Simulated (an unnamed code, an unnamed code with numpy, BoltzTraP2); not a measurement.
# Carriers in CaTlH3 (invented, perovskite type), part 2 of 3

Aim: where do the bands of CaTlH3 (invented, perovskite type) have their extrema, how heavy are electrons and holes, and what Seebeck coefficient follows?

unnamed code; DFT PBEsol, scalar-relativistic, plane waves, PAW.

So far, gap on the ground-state mesh (eV): step 2 (a first look on a coarse mesh) 1.30; step 3 (relaxing cell and atoms, k-mesh 6×6×6, smearing width 0.02 eV) 0.184; step 4 (relaxing cell and atoms, k-mesh 8×8×8, smearing width 0.01 eV) 0.185. The relaxed cell has a = 4.309 Å (conventional setting).

## (6) Bands over the whole zone

A mesh of 12×12×12 points at fixed density shows where the extrema lie and feeds the interpolation.

input.yaml

```yaml
crystal:
  lattice:
    - [4.3090358713, 0.0, 0.0]
    - [0.0, 4.3090358713, 0.0]
    - [0.0, 0.0, 4.3090358713]
  atoms:
    - { symbol: Tl, position: [0.0, 0.0, 0.0] }
    - { symbol: Ca, position: [0.5, 0.5, 0.5] }
    - { symbol: H, position: [0.5, 0.5, 0.0] }
    - { symbol: H, position: [0.5, 0.0, 0.5] }
    - { symbol: H, position: [0.0, 0.5, 0.5] }
kpoints:
  mp_grid: { grid: [8, 8, 8] }
  band_path:
    path:
      - [[0.0, 0.0, 0.0], [0.0, 0.5, 0.0], [0.5, 0.5, 0.0], [0.0, 0.0, 0.0], [0.5, 0.5, 0.5], [0.0, 0.5, 0.0]]
      - [[0.5, 0.5, 0.5], [0.5, 0.5, 0.0]]
    npoints: 8
hamiltonian:
  xc: pbesol
scf:
  occupations: { method: gaussian, width: 0.01 }
  n_extra_bands: 11
output:
  eigenvalues: true
  boltztrap: { nscf_kmesh: [12, 12, 12] }
checkpoint:
  read: start.run
  write: ck
  compress: false
  write_wavefunctions: false
  write_every: 100000
```

Launch:

```sh
$ dft run input.yaml --threads 4 --pin off --max-ram 9216MiB --backend cpu --events-out ev --progress --plain --runs-dir out
```

Numbers of over 12 decimals in the logs are rounded to 6 here.

The program printed:

```text
Warning: checkpoint.read: basis.xc_grid differs: saved 2, current 1 (points along each axis for each point of the dense box; where the key is left out runs that use forces, runs that use the stress, dielectric runs by a finite field, finite-displacement phonons, runs of phonons.displacement_patterns under a GGA or a meta-GGA, phonons by method: dfpt, dielectric runs by the response, runs on support functions, runs on [...]
[...]
Crystal: 5 atoms, lattice volume = 80.009 Å³
Basis set: ecut = 420 eV, 1551 PW (Γ)
Bands: 24, of which v1, the nominal top of the filled ones, is band 13 counted from 1 (12 counted from 0)
Symmetry: 48 space group operations
[...]
k-points: 35 of 512
[...]
SCF iter   1: F=—  HF=-13136.729843 eV  |F-HF|=—  |Δ(HF+E_count)|=         —  Δρ=2.07e-6  dr2=1.49e-9  ethr=5.66e-7  ⟨swp⟩=4.0  Hψ=6897  notcnv=0
eigensolver tolerance schedule: the retry pair's looser diagonalisation over-reported the residual by 98953.42 of it (diagonalisation noise at an unbounded share of the residual, at the tolerance the schedule requests for it); recorded, not acted on — ethr = c·dr2/N_el stays at c = 1.0e-1
[...]
SCF iter   2: F=—  HF=-13136.729846 eV  |F-HF|=—  |Δ(HF+E_count)|=   2.74e-6  Δρ=1.10e-6  dr2=4.69e-10  ethr=5.72e-12  ⟨swp⟩=5.5  Hψ=2980  notcnv=0
SCF iter   3: F=-13136.729846 eV  HF=-13136.729846 eV  |F-HF|=5.09e-11  |Δ(HF+E_count)|=  4.27e-10  Δρ=3.81e-7  dr2=6.08e-11  ethr=1.80e-12  ⟨swp⟩=1.0  Hψ=2312  notcnv=0
SCF 1 converged in 3 iterations: F = -13136.729846 eV  dr2 = 6.08e-11
[...]
NSCF: frozen V_eff on 50 k-points
[...]
SCF converged after 3 iterations
Free energy (F): -13136.729846 eV
[...]
Internal energy: -13136.729846 eV  (E = F + TS)
E sigma→0 (E₀):  -13136.729846 eV
Fermi energy:    5.092655 eV
[...]
--- Band table (eV; the first three rows and the last of 35) ---
  k-point 0: bands = [... 9 lower, -2.2052, 3.2694, 3.2694, 4.5670, 7.9581, 7.9581, 7.9581, 10.5073, ... 7 higher]
  k-point 1: bands = [... 9 lower, -2.0814, 3.1243, 3.2806, 4.3247, 7.9444, 7.9444, 8.3767, 10.5117, ... 7 higher]
  k-point 2: bands = [... 9 lower, -1.7240, 2.3646, 3.3083, 4.3961, 7.9015, 7.9015, 9.0948, 10.5223, ... 7 higher]
  k-point 34: bands = [... 9 lower, 0.7525, 3.8148, 3.8148, 3.8148, 5.1850, 5.1850, 5.1850, 10.2115, ... 7 higher]
```

Run time: 2.5 s. Hardware: 4 threads of Intel Xeon Platinum 8375C at 2.90GHz (Ice Lake), shared host; peak memory 0.43 GiB.

Electronic bands along the path, in eV, zero at the Fermi level of the run; v1 is the highest filled band, c1 the lowest empty one:

| point | v4 | v3 | v2 | v1 | c1 | c2 | c3 | c4 |
| --- | --- | --- | --- | --- | --- | --- | --- | --- |
| Γ | -7.30 | -1.82 | -1.82 | -0.53 | 2.87 | 2.87 | 2.87 | 5.42 |
| halfway | -6.82 | -2.73 | -1.78 | -0.70 | 2.81 | 2.81 | 4.00 | 5.43 |
| X | -5.94 | -4.24 | -1.74 | -0.09 | 2.73 | 2.73 | 4.61 | 5.45 |
| halfway | -5.61 | -3.69 | -1.73 | -1.28 | 3.05 | 3.25 | 3.84 | 4.86 |
| M | -5.09 | -2.47 | -2.45 | -2.45 | 3.62 | 3.62 | 4.48 | 4.48 |
| halfway | -6.37 | -2.52 | -2.15 | -1.26 | 3.05 | 3.15 | 3.52 | 4.89 |
| Γ | -7.30 | -1.82 | -1.82 | -0.53 | 2.87 | 2.87 | 2.87 | 5.42 |
| halfway | -5.95 | -2.17 | -1.89 | -1.89 | 1.99 | 1.99 | 4.86 | 5.12 |
| R | -4.34 | -1.28 | -1.28 | -1.28 | 0.09 | 0.09 | 0.09 | 5.12 |
| halfway | -5.27 | -3.17 | -1.53 | -1.39 | 1.11 | 2.25 | 3.60 | 5.34 |
| X | -5.94 | -4.24 | -1.74 | -0.09 | 2.73 | 2.73 | 4.61 | 5.45 |
| jump to R | -4.34 | -1.28 | -1.28 | -1.28 | 0.09 | 0.09 | 0.09 | 5.12 |
| halfway | -4.77 | -2.04 | -2.04 | -1.95 | 1.56 | 1.56 | 1.61 | 5.30 |
| M | -5.09 | -2.47 | -2.45 | -2.45 | 3.62 | 3.62 | 4.48 | 4.48 |

The electronic bands as a text plot (rows in eV, shown from -7.3 to 4.9 only):

```
    4.6 |     +++++ ++++++++          ++++           +  ++      +
    4.1 |   ++     + ++ ++                            ++        +
    3.6 |  +        ++++++++++++     +              + ++
    3.1 |++       +++      ++++++++++     +          +  +      ++
    2.6 |  ++++++++                  +++          ++    ++     +
    2.1 |                               ++ ++       + ++      +
    1.6 |                                 +      +++ +       +
    1.1 |                                        +  +       +
    0.6 |                                  +++  ++++       +
    0.0 |      ***                           ++++        *+
   -0.5 |*  ***   *             ***                   ***
   -1.0 | **       *          **   **                *
   -1.5 |         ***     ****       *     *************  ***
   -2.0 |*********  *** **  *****************    *      **  ***
   -2.5 |  **         ********            *       **           **
   -3.0 |    *       ** ****                        *
   -3.5 |     *     *                                *
   -4.0 |      *****                                  ****
   -4.5 |                                    *****        ***
   -5.0 |             ****                 **     ***        ****
   -5.5 |          ***    *               *          ***
   -6.0 |      ****        *            **              **
   -6.5 |    **             ***       **
   -7.0 |****                  *******
         Γ      X      M          Γ            R        X|R     M
```

The path shows an indirect gap of 0.18 eV (valence top at X, conduction bottom at R). The least direct gap is 1.37 eV.

## (7) Effective masses

Central differences along 13 directions give the curvature at each extremum. Two step lengths are used, which the caption names.

input.yaml, the sections that differ from step 6:

```yaml
kpoints:
  mp_grid: { grid: [8, 8, 8] }
output:
  eigenvalues: true
  eigenstates:
    kpoints:
      - [-0.5, -0.5, -0.5]
      - [-0.494513565, -0.5, -0.5]
      - [-0.5, -0.494513565, -0.5]
      - [-0.5, -0.5, -0.494513565]
      - [-0.496120505, -0.496120505, -0.5]
      - [-0.496120505, -0.503879495, -0.5]
      - [-0.496120505, -0.5, -0.496120505]
      - [-0.496120505, -0.5, -0.503879495]
      [... 151 more points cut here ...]
# crystal, hamiltonian, scf, checkpoint: as in step 6
```

The program printed:

```text
[...]
Crystal: 5 atoms, lattice volume = 80.009 Å³
Basis set: ecut = 420 eV, 1551 PW (Γ)
Bands: 24, of which v1, the nominal top of the filled ones, is band 13 counted from 1 (12 counted from 0)
Symmetry: 48 space group operations
[...]
k-points: 35 of 512
[...]
SCF iter   3: F=-13136.729846 eV  HF=-13136.729846 eV  |F-HF|=5.09e-11  |Δ(HF+E_count)|=  4.27e-10  Δρ=3.81e-7  dr2=6.08e-11  ethr=1.80e-12  ⟨swp⟩=1.0  Hψ=2312  notcnv=0
SCF 1 converged in 3 iterations: F = -13136.729846 eV  dr2 = 6.08e-11
[...]
SCF converged after 3 iterations
Free energy (F): -13136.729846 eV
[...]
Internal energy: -13136.729846 eV  (E = F + TS)
E sigma→0 (E₀):  -13136.729846 eV
Fermi energy:    5.092655 eV
[...]
--- Band table (eV; the first three rows and the last of 35) ---
  k-point 0: bands = [... 9 lower, -2.2052, 3.2694, 3.2694, 4.5670, 7.9581, 7.9581, 7.9581, 10.5073, ... 7 higher]
  k-point 1: bands = [... 9 lower, -2.0814, 3.1243, 3.2806, 4.3247, 7.9444, 7.9444, 8.3767, 10.5117, ... 7 higher]
  k-point 2: bands = [... 9 lower, -1.7240, 2.3646, 3.3083, 4.3961, 7.9015, 7.9015, 9.0948, 10.5223, ... 7 higher]
  k-point 34: bands = [... 9 lower, 0.7525, 3.8148, 3.8148, 3.8148, 5.1850, 5.1850, 5.1850, 10.2115, ... 7 higher]
```

Elapsed: 3 s, on 4 threads; peak memory 0.45 GiB; 10 s of CPU time.

This step gave:

| Item | Value |
| --- | --- |
| gap | 0.1847 eV |
| least direct gap at the extrema | 1.370 eV |

Principal masses from central differences at 0.008 and 0.03 1/Å; none where several bands meet, where no mass tensor could be fitted or where the gap at the point is too small for a parabola. Band extrema:

| band | point | k1 | k2 | k3 | valleys in the zone | degeneracy | E - E_VBM (eV) | direct gap there (eV) | m1 (m_e) | m2 (m_e) | m3 (m_e) | DOS mass of one valley (m_e) | conductivity mass (m_e) | non-parabolicity (1/eV) |
| --- | --- | --- | --- | --- | --- | --- | --- | --- | --- | --- | --- | --- | --- | --- |
| conduction | R | -0.5 | -0.5 | -0.5 | 1 | 3 | 0.1847 | 1.37 | - | - | - | - | - | - |
| valence | X | 0 | 0 | -0.5 | 3 | 1 | 0 | 2.823 | 0.311 | 0.311 | 0.521 | 0.37 | 0.36 | - |
| valence | Γ | 0 | 0 | 0 | 1 | 1 | -0.4333 | 3.391 | 0.325 | 0.325 | 0.325 | 0.325 | 0.325 | - |

Cartesian directions of the cell. Directional masses, by row:

| band | point | branch from the edge | offset from the edge (eV) | m along 100 (m_e) | m along 010 (m_e) | m along 001 (m_e) | m along 110 (m_e) | m along 101 (m_e) | m along 011 (m_e) | m along 111 (m_e) |
| --- | --- | --- | --- | --- | --- | --- | --- | --- | --- | --- |
| conduction | R | 1 | 0 | 0.287 | 0.287 | 0.287 | 0.937 | 0.937 | 0.937 | 0.432 |
| conduction | R | 2 | 0 | 0.208 | 0.208 | 0.208 | 0.208 | 0.208 | 0.208 | 0.432 |
| conduction | R | 3 | 0 | 0.208 | 0.208 | 0.208 | 0.138 | 0.138 | 0.138 | 0.118 |
| valence | X | 1 | 0 | 0.311 | 0.311 | 0.521 | 0.311 | 0.39 | 0.39 | 0.36 |
| valence | Γ | 1 | 0 | 0.325 | 0.325 | 0.325 | 0.325 | 0.325 | 0.325 | 0.325 |

The band alignment (eV, zero at the valence-band maximum):

|  | energy (eV) |
| --- | --- |
| conduction R | 0.18 |
| conduction R | 0.18 |
| conduction R | 0.18 |
| valence X | 0.00 |
| valence Γ | -0.43 |

The refined gap is 0.185 eV, within a few meV of the value on the ground-state mesh. Spin–orbit coupling is left out, and with these heavy atoms it can move the edges and change the masses.

## (8) Transport from the interpolated bands

The bands are interpolated by star functions and summed on a fine mesh. With rigid bands and one relaxation time τ, the Seebeck coefficient is free of τ and the conductivities scale with it.

This step: DFT PBEsol, scalar-relativistic, plane waves, PAW (unnamed code with numpy post-processing).

This step gave:

| Property | Result |
| --- | --- |
| hole density-of-states mass at 300 K | 0.799 m_e, all valleys |
| electron density-of-states mass at 300 K | 0.562 m_e, all valleys; rough where light |
| gap used | 0.1847 eV |

Rigid bands, constant relaxation time; rows that the mesh does not resolve are left out; x, y and z agree. Transport, by row, the first 40 of 48 rows:

| T (K) | doping (cm^-3, + holes) | mu - E_VBM (eV) | S x (uV/K) | sigma/tau x (1/(Ω m s)) | kappa_e/tau x (W/(m K s)) | S² sigma/tau x (W/(m K² s)) | R_H, B along z (cm³/C) | Lorenz number (1e-8 V²/K²) | conductivity mass (m_e) | minority/majority carriers | mean S with tau ~ 1/DOS (uV/K) |
| --- | --- | --- | --- | --- | --- | --- | --- | --- | --- | --- | --- |
| 300 | -1.00e21 | 0.614 | -25.8 | 7.51e19 | 5.44e14 | 4.99e10 | -0.00566 | 2.41 | 0.375 | 8.70e-13 | -14 |
| 300 | -3.00e20 | 0.3983 | -52.6 | 2.58e19 | 1.78e14 | 7.15e10 | -0.0188 | 2.3 | 0.327 | 1.20e-8 | -30.8 |
| 300 | -1.00e20 | 0.294 | -104.8 | 8.82e18 | 5.77e13 | 9.68e10 | -0.0613 | 2.18 | 0.32 | 2.10e-6 | -68.9 |
| 300 | -3.00e19 | 0.2305 | -170.4 | 2.77e18 | 1.85e13 | 8.04e10 | -0.216 | 2.23 | 0.305 | 8.00e-5 | -103.1 |
| 300 | -1.00e19 | 0.1902 | -244 | 9.64e17 | 6.62e12 | 5.74e10 | -0.655 | 2.29 | 0.293 | 0.0011 | -168.9 |
| 300 | -3.00e18 | 0.1547 | -327.2 | 3.02e17 | 3.08e12 | 3.24e10 | -2.1 | 3.4 | 0.284 | 0.015 | -253.3 |
| 300 | -1.00e18 | 0.1277 | -338.4 | 1.21e17 | 3.74e12 | 1.39e10 | -4.66 | 10.3 | - | 0.11 | -292 |
| 300 | -1.00e17 | 0.1026 | -113.9 | 6.83e16 | 5.76e12 | 8.86e8 | -3.6 | 28.1 | - | 0.77 | -165.5 |
| 300 | 1.00e17 | 0.0958 | -1.8 | 6.59e16 | 5.94e12 | 213000 | -1.61 | 30.1 | - | 0.77 | -81.4 |
| 300 | 1.00e18 | 0.0709 | 312.9 | 9.70e16 | 4.29e12 | 9.49e9 | 3.18 | 14.7 | - | 0.11 | 228.5 |
| 300 | 3.00e18 | 0.0443 | 347 | 2.32e17 | 2.81e12 | 2.79e10 | 1.86 | 4.05 | 0.371 | 0.015 | 292.6 |
| 300 | 1.00e19 | 0.01 | 266.7 | 7.46e17 | 4.62e12 | 5.30e10 | 0.605 | 2.07 | 0.378 | 0.0012 | 220.7 |
| 300 | 3.00e19 | -0.0281 | 181.8 | 2.22e18 | 1.31e13 | 7.33e10 | 0.203 | 1.97 | 0.381 | 9.40e-5 | 139.8 |
| 300 | 1.00e20 | -0.0908 | 101.6 | 7.23e18 | 4.60e13 | 7.46e10 | 0.0608 | 2.12 | 0.39 | 2.50e-6 | 67.9 |
| 300 | 3.00e20 | -0.1939 | 53.5 | 2.03e19 | 1.41e14 | 5.80e10 | 0.0202 | 2.32 | 0.417 | 1.50e-8 | 29.2 |
| 300 | 1.00e21 | -0.4031 | 27.3 | 5.81e19 | 4.22e14 | 4.32e10 | 0.00594 | 2.42 | 0.485 | 1.40e-12 | 7.9 |
| 600 | -1.00e21 | 0.6086 | -52.3 | 7.48e19 | 1.05e15 | 2.05e11 | -0.00561 | 2.34 | 0.377 | 4.00e-7 | -29.5 |
| 600 | -3.00e20 | 0.3863 | -100.8 | 2.52e19 | 3.23e14 | 2.55e11 | -0.0188 | 2.14 | 0.336 | 9.90e-5 | -63.8 |
| 600 | -1.00e20 | 0.2703 | -169.5 | 8.74e18 | 1.13e14 | 2.51e11 | -0.0589 | 2.15 | 0.323 | 0.0028 | -119.2 |
| 600 | -3.00e19 | 0.1871 | -231.1 | 2.88e18 | 6.92e13 | 1.54e11 | -0.177 | 4 | - | 0.044 | -169.9 |
| 600 | -1.00e19 | 0.1373 | -191.9 | 1.47e18 | 9.21e13 | 5.42e10 | -0.26 | 10.4 | - | 0.26 | -151.9 |
| 600 | -3.00e18 | 0.1124 | -99.8 | 1.19e18 | 1.08e14 | 1.18e10 | -0.183 | 15.2 | - | 0.65 | -90 |
| 600 | -1.00e18 | 0.1048 | -61.4 | 1.15e18 | 1.11e14 | 4.32e9 | -0.133 | 16.1 | - | 0.87 | -62.6 |
| 600 | -1.00e17 | 0.1013 | -43 | 1.14e18 | 1.12e14 | 2.10e9 | -0.108 | 16.4 | - | 0.99 | -49.1 |
| 600 | 1.00e17 | 0.1005 | -38.8 | 1.14e18 | 1.12e14 | 1.71e9 | -0.102 | 16.4 | - | 0.99 | -46.1 |
| 600 | 1.00e18 | 0.0971 | -20 | 1.13e18 | 1.12e14 | 4.51e8 | -0.0746 | 16.5 | - | 0.87 | -32.1 |
| 600 | 3.00e18 | 0.0895 | 21.7 | 1.13e18 | 1.12e14 | 5.32e8 | -0.0134 | 16.4 | - | 0.66 | -0.6 |
| 600 | 1.00e19 | 0.0647 | 138.4 | 1.29e18 | 1.00e14 | 2.47e10 | 0.143 | 12.9 | - | 0.26 | 93.5 |
| 600 | 3.00e19 | 0.0154 | 219.1 | 2.35e18 | 7.01e13 | 1.13e11 | 0.161 | 4.96 | - | 0.045 | 166.3 |
| 600 | 1.00e20 | -0.0668 | 168 | 7.00e18 | 9.32e13 | 1.98e11 | 0.0599 | 2.22 | 0.404 | 0.0029 | 121.2 |
| 600 | 3.00e20 | -0.1811 | 101.5 | 1.98e19 | 2.56e14 | 2.03e11 | 0.0202 | 2.16 | 0.428 | 1.10e-4 | 61.2 |
| 600 | 1.00e21 | -0.3943 | 54.4 | 5.74e19 | 8.11e14 | 1.70e11 | 0.00596 | 2.36 | 0.491 | 5.10e-7 | 17.8 |
| 900 | -1.00e21 | 0.5992 | -76.5 | 7.43e19 | 1.49e15 | 4.34e11 | -0.00559 | 2.23 | 0.379 | 4.40e-5 | -45.8 |
| 900 | -3.00e20 | 0.3654 | -138.3 | 2.46e19 | 4.82e14 | 4.70e11 | -0.0187 | 2.18 | 0.345 | 0.0029 | -92.4 |
| 900 | -1.00e20 | 0.2357 | -191.8 | 9.14e18 | 2.91e14 | 3.36e11 | -0.0503 | 3.53 | - | 0.045 | -138.2 |
| 900 | -3.00e19 | 0.1513 | -153 | 4.62e18 | 3.76e14 | 1.08e11 | -0.0701 | 9.04 | - | 0.31 | -115.7 |
| 900 | -1.00e19 | 0.1189 | -85.2 | 3.92e18 | 4.23e14 | 2.84e10 | -0.0485 | 12 | - | 0.67 | -69.7 |
| 900 | -3.00e18 | 0.1069 | -52.7 | 3.80e18 | 4.33e14 | 1.06e10 | -0.0342 | 12.7 | - | 0.88 | -47.3 |
| 900 | -1.00e18 | 0.1035 | -42.9 | 3.77e18 | 4.35e14 | 6.96e9 | -0.0297 | 12.8 | - | 0.96 | -40.5 |
| 900 | -1.00e17 | 0.102 | -38.5 | 3.76e18 | 4.36e14 | 5.57e9 | -0.0276 | 12.9 | - | 1 | -37.4 |

Mean of the diagonal. Seebeck coefficient against p-type doping:

| p-type doping (cm^-3) | 300 K (μV/K) | 600 K (μV/K) | 900 K (μV/K) |
| --- | --- | --- | --- |
| 1.0e17 | -1.8 | -38.8 | -37.5 |
| 1.0e18 | 313 | -20 | -33 |
| 3.0e18 | 347 | 21.7 | -23 |
| 1.0e19 | 267 | 138 | 12.1 |
| 3.0e19 | 182 | 219 | 97.4 |
| 1.0e20 | 102 | 168 | 179 |
| 3.0e20 | 53.5 | 102 | 139 |
| 1.0e21 | 27.3 | 54.4 | 80.3 |

The density of states has structure finer than the step of the table below, so its rows give means over 0.1 eV, whole bins alone (the curve runs from -1.5 to 1.68 eV). Peaks (eV: height): -1.40: 4.26, -1.16: 2.18.

Table of density of states by energy, zero at the valence-band maximum; means over each step:

energy (eV), density of states (states/eV/cell) and a bar:
```
     -1.4       3.63 ##############################
     -1.3       2.70 ######################
     -1.2       1.91 ################
     -1.1       1.46 ############
     -1.0       1.19 ##########
     -0.9       1.04 #########
     -0.8       0.94 ########
     -0.7       0.78 ######
     -0.6       0.58 #####
     -0.5       0.45 ####
     -0.4       0.35 ###
     -0.3       0.27 ##
     -0.2       0.20 ##
     -0.1       0.12 #
      0.0       0.03 
      0.1       0.00 
      0.2       0.03 
      0.3       0.13 #
      0.4       0.18 ##
      0.5       0.26 ##
      0.6       0.32 ###
      0.7       0.36 ###
      0.8       0.41 ###
      0.9       0.45 ####
      1.0       0.49 ####
      1.1       0.54 #####
      1.2       0.60 #####
      1.3       0.66 #####
      1.4       0.72 ######
      1.5       0.77 ######
      1.6       0.83 #######
```

The hot, lightly doped rows show conduction by both carriers. Its onset is set by the gap, which a semilocal level does not get right.

Settings: bands on 12×12×12 points, 599 star functions (5 a point), sums on 77×77×77; no shift of the gap.

[end of part 2 of 3]

[Launcher and loader lines and one remark on files are left out of these logs.]

[Logs are printed without paths, hosts, clocks, repeated set-up lines and the standing remarks that a program may print on its own settings, such as how far it seeks lower states.]

[Hosts, paths, dates, database ids (printed as entryN), source tags and the programs' standing remarks are cut or masked in the printed files.]
